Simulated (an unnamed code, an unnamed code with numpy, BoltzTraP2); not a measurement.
# KMgI3 (invented, perovskite type): deformation potentials from strained cells, part 2 of 2

What does a small strain do to the gap and valleys of KMgI3 (invented, perovskite type)? The cell was relaxed beforehand at this level; its volume lies 0.7 % over that of the starting entry.

unnamed code; DFT PBE, scalar-relativistic, plane waves, PAW.

So far. Step 6 (Strained cell: along z, +0.5 %): At this level the gap is 1.17 eV on the k-mesh of the self-consistent run, which can miss the band edges. Step 7 (Strained cell: along z, -0.5 %): The run ends at a pressure of 0.10 GPa.

## Step 8: Strained cell: shear along [111], +0.5 %

A shear along [111] gives the trigonal potential and C44.

The cell differs from the one that the last finished run ended in (c 5.825 → 5.854 Å, α 90.0 → 89.4°, β 90.0 → 89.4°, γ 90.0 → 89.4°).

Input file input.yaml:

```yaml
crystal:
  lattice:
    - [5.8542823925, 0.029271412, 0.029271412]
    - [0.029271412, 5.8542823925, 0.029271412]
    - [0.029271412, 0.029271412, 5.8542823925]
  atoms:
    - { symbol: K, position: [0.0, 0.0, 0.0] }
    - { symbol: Mg, position: [0.5, 0.5, 0.5] }
    - { symbol: I, position: [0.5, 0.5, 0.0] }
    - { symbol: I, position: [0.5, 0.0, 0.5] }
    - { symbol: I, position: [0.0, 0.5, 0.5] }
kpoints:
  mp_grid: { grid: [4, 4, 4] }
hamiltonian:
  xc: pbe
scf:
  occupations: { method: gaussian, width: 0.01 }
  n_extra_bands: 9
output:
  forces: true
  stress: true
  eigenvalues: true
  eigenstates: { kpoints: [[0.0, 0.0, 0.0], [0.5, 0.5, 0.5]] }
  write_potential: true
  volumetric_format: npy
```

Launch:

```sh
$ dft run input.yaml --threads 4 --pin off --max-ram 9216MiB --backend cpu --events-out ev --progress --plain --runs-dir out
```

Numbers of over 12 decimals in the logs are rounded to 6 here.

Output:

```text
[...]
Crystal: 5 atoms, lattice volume = 200.627 Å³
Basis set: ecut = 420 eV, 3899 PW (Γ), exchange–correlation on 80×80×80 points (8 copies of the dense FFT grid, shifted against one another)
Bands: 44, of which v1, the nominal top of the filled ones, is band 35 counted from 1 (34 counted from 0)
Symmetry: 12 space group operations
[...]
k-points: 13 of 64
[...]
k-point 0: bands = [... 31 lower, 3.0271, 3.2720, 3.3381, 3.3381, 4.9941, 7.1575, 8.8589, 8.8589, ... 5 higher]
  k-point 1: bands = [... 31 lower, 2.8120, 2.8795, 3.1756, 3.2487, 5.9168, 7.8324, 9.1057, 9.1845, ... 5 higher]
  k-point 2: bands = [... 31 lower, 2.5612, 2.7612, 3.1299, 3.2128, 7.1593, 8.6277, 8.8803, 9.6044, ... 5 higher]
  k-point 12: bands = [... 31 lower, 2.8181, 3.7985, 3.8074, 3.8074, 7.5984, 8.1513, 8.1513, 8.2199, ... 5 higher]
[key lines of the parts left out:]
SCF converged after 6 iterations
Free energy (F): -26006.008299 eV
Fermi energy:    4.400795 eV
P = ⅓ Tr σ = 0.0042 GPa (0.042 kbar)
```

It took 0.95 s on 4 threads of AMD EPYC 9R45, shared host; peak memory 0.62 GiB.

From the run's Fermi level; bands 1 to 35 are filled. Levels at the listed points:

```
 k1   k2   k3  band 33 (eV)  band 34 (eV)  band 35 (eV)  band 36 (eV)  band 37 (eV)  band 38 (eV)
  0    0    0        -1.129        -1.063        -1.063        0.5933         2.757         4.458
0.5  0.5  0.5       -0.6023       -0.5934       -0.5934         3.198         3.751         3.751
```

The run ends at a pressure of 0.00 GPa.

## Step 9: Strained cell: shear along [111], -0.5 %

The same strain reversed: the difference of the two runs gives the linear term.

The cell differs from the one that the last finished run ended in (α 89.4 → 90.6°, β 89.4 → 90.6°, γ 89.4 → 90.6°).

Changes to input.yaml since step 8:

```diff
@@ -2,5 +2,5 @@
   lattice:
-    - [5.8542823925, 0.029271412, 0.029271412]
-    - [0.029271412, 5.8542823925, 0.029271412]
-    - [0.029271412, 0.029271412, 5.8542823925]
+    - [5.8542823925, -0.029271412, -0.029271412]
+    - [-0.029271412, 5.8542823925, -0.029271412]
+    - [-0.029271412, -0.029271412, 5.8542823925]
   atoms:
```

Output:

```text
[...]
Crystal: 5 atoms, lattice volume = 200.627 Å³
Basis set: ecut = 420 eV, 3905 PW (Γ), exchange–correlation on 80×80×80 points (8 copies of the dense FFT grid, shifted against one another)
Bands: 44, of which v1, the nominal top of the filled ones, is band 35 counted from 1 (34 counted from 0)
Symmetry: 12 space group operations
[...]
k-points: 13 of 64
[...]
k-point 0: bands = [... 31 lower, 3.0047, 3.2980, 3.2980, 3.3543, 4.9940, 7.1575, 8.8603, 8.8603, ... 5 higher]
  k-point 1: bands = [... 31 lower, 2.8147, 2.8786, 3.1765, 3.2480, 5.9167, 7.8324, 9.1064, 9.1837, ... 5 higher]
  k-point 2: bands = [... 31 lower, 2.5612, 2.7612, 3.1302, 3.2126, 7.1592, 8.6277, 8.8804, 9.6044, ... 5 higher]
  k-point 12: bands = [... 31 lower, 2.8180, 3.8022, 3.8022, 3.8091, 7.5983, 8.1282, 8.1971, 8.1971, ... 5 higher]
[key lines of the parts left out:]
SCF converged after 6 iterations
Free energy (F): -26006.008287 eV
Fermi energy:    4.401547 eV
P = ⅓ Tr σ = 0.0043 GPa (0.043 kbar)
```

Run time: 0.94 s. Hardware: 4 threads; peak memory 0.59 GiB; 3.1 s of CPU time.

From the run's Fermi level; bands 1 to 35 are filled. Levels at the listed points:

```
 k1   k2   k3  band 33 (eV)  band 34 (eV)  band 35 (eV)  band 36 (eV)  band 37 (eV)  band 38 (eV)
  0    0    0        -1.103        -1.103        -1.047        0.5925         2.756         4.459
0.5  0.5  0.5       -0.5994       -0.5994       -0.5925         3.197         3.727         3.796
```

The run ends at a pressure of 0.00 GPa.

## Step 10: Deformation potentials

Levels of different cells share no zero. Differences between bands need none; single edges are taken against the potential at the nuclei and a deep semicore band.

This step: DFT PBE, scalar-relativistic, plane waves, PAW (unnamed code with numpy post-processing).

Numbers from this step:

* bulk modulus: 18.9 GPa
* conduction volume potential: 0.193 eV, from the deepest semicore band
* valence volume potential: 1.881 eV, from the deepest semicore band
* C11: 32.9 GPa
* C12: 11.9 GPa
* C44: 9.6 GPa
* effective acoustic potentials: 0.19 eV, electrons, as the scattering model takes them: the volume part, with a shear part where a uniaxial potential or b and d were obtained; below cubic symmetry the r.m.s. over the strain directions that were run, each counted once
* volume deformation potential of the gap: -1.688 eV, dE_gap/dlnV
* pressure coefficient of the gap: 89.1 meV/GPa

Central differences at +-0.005; hydro per unit volume strain; trig: xy = yz = xz; mean over a degenerate set; potential at the nuclei: smooth potential under a Gaussian of 0.2 Å, mean over atoms; neither reference gives absolute potentials. Deformation, by row:

```csv
strain,band,point,kx (Å⁻¹),ky (Å⁻¹),kz (Å⁻¹),"dE/d(strain), from the electrostatic potential at the nuclei (eV)",the same from the deepest semicore band (eV),lowest branch less the mean (eV),highest branch less the mean (eV)
hydro,conduction,Γ,0,0,0,-2.131,0.193,-,-
hydro,valence,R,-0.537,-0.537,-0.537,-0.443,1.881,0,0
zz,conduction,Γ,0,0,0,-2.144,0.168,-,-
zz,valence,R,-0.537,-0.537,-0.537,-0.452,1.86,-0.868,1.736
trig,conduction,Γ,0,0,0,0.031,0.063,-,-
trig,valence,R,-0.537,-0.537,-0.537,0.017,0.049,-1.049,0.524
```

One per cent more volume, by uniform scaling, moves the gap of 1.19 eV by -17 meV.

## Step 11: What came out

```yaml
bulk_modulus: 18.9 GPa
conduction_volume_potential: 0.193 eV, from the deepest semicore band
valence_volume_potential: 1.881 eV, from the deepest semicore band
c11: 32.9 GPa
c12: 11.9 GPa
c44: 9.6 GPa
effective_acoustic_potentials: 0.19 eV, electrons, as the scattering model takes them: the volume part, with a shear part where a uniaxial potential or b and d were obtained; below cubic symmetry the r.m.s. over the strain directions that were run, each counted once
volume_deformation_potential_of_the_gap: -1.688 eV, dE_gap/dlnV
pressure_coefficient_of_the_gap: 89.1 meV/GPa
```

**Reading.** The gap changes by -1.69 eV per unit of uniform volume strain, and by 89 meV per GPa of hydrostatic pressure. Uniform shrinking of the cell opens the gap. Differences between bands need no reference. Shifts of a single edge depend on the reference, and neither one used here is absolute. Spin–orbit coupling is left out, which can shift and split bands of the heavier elements. The structure was built on a prototype and is not known to exist; its stability against other structures was not tested. A zone-centre mode is imaginary: this structure is unstable and would distort.

[Launcher and loader lines and one remark on files are left out of these logs.]

[Logs are printed without paths, hosts, clocks, repeated set-up lines and the standing remarks that a program may print on its own settings, such as how far it seeks lower states.]

[Hosts, paths, dates, database ids (printed as entryN), source tags and the programs' standing remarks are cut or masked in the printed files.]
